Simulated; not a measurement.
Entries from a set of simulations; values are calculated unless marked as measured.

### linear Ru chain, moments started antiparallel under tension and compression

The cell holds 2 atoms: 2 Ru. Its edges and angles: a = 7.500 Å, b = 7.500 Å, c = 4.364 Å, α = 90.0°, β = 90.0°, γ = 90.0°. Vacuum lies along a and b. The structure's axis is c.

```xyz
2
Lattice="7.5000 0.0000 0.0000 0.0000 7.5000 0.0000 0.0000 0.0000 4.3636" Properties=species:S:1:pos:R:3
Ru    3.7500    3.7500    0.0000
Ru    3.7500    3.7500    2.1818
```

```
method                           : DFT PBE, plane waves, PAW; relaxation of a chain's period (and 2 further levels or steps)
program                          : unnamed code
settings of one run              : cutoff 420 eV, 1×1×15 k-mesh, Fermi-Dirac occupations, smearing width 0.05 eV, collinear spin, starting moments 2 -2 μB
cost                             : 11 runs, 10 min in all on 4 threads of Arm Neoverse V2, shared host (the runs of this entry)
notes                            : In doubt: warnings of the run leave room for a lower electronic state (in some of the runs), so energies may not be the lowest and differences between runs may mislead. Values taken over the cell’s volume include its vacuum. The program’s warnings: seeded moment not kept. No search over magnetic orders was made; another may lie lower.
relaxed cell length              : 4.364 Å
conductance at period × 0.88     : 6.00 G₀
conductance at period × 1.0      : 5.00 G₀
conductance at period × 1.13     : 2.96 G₀
conductance at period × 1.3      : 3.03 G₀
absolute moment at period × 0.88 : 0 μB
absolute moment at period × 1.0  : 2.09 μB
absolute moment at period × 1.3  : 5.42 μB
```

In these runs no moment survives at the shortest period, and one is present from a factor of 1.0 on: longer bonds narrow the bands, which favours exchange splitting. The conductance goes from 6.00 G₀ at the shortest period to 3.03 G₀ at the longest, while the magnetic state changes too.

[Logs are printed without paths, hosts, clocks, repeated set-up lines and the standing remarks that a program may print on its own settings, such as how far it seeks lower states.]

[Hosts, paths, dates, database ids (printed as entryN), source tags and the programs' standing remarks are cut or masked in the printed files.]
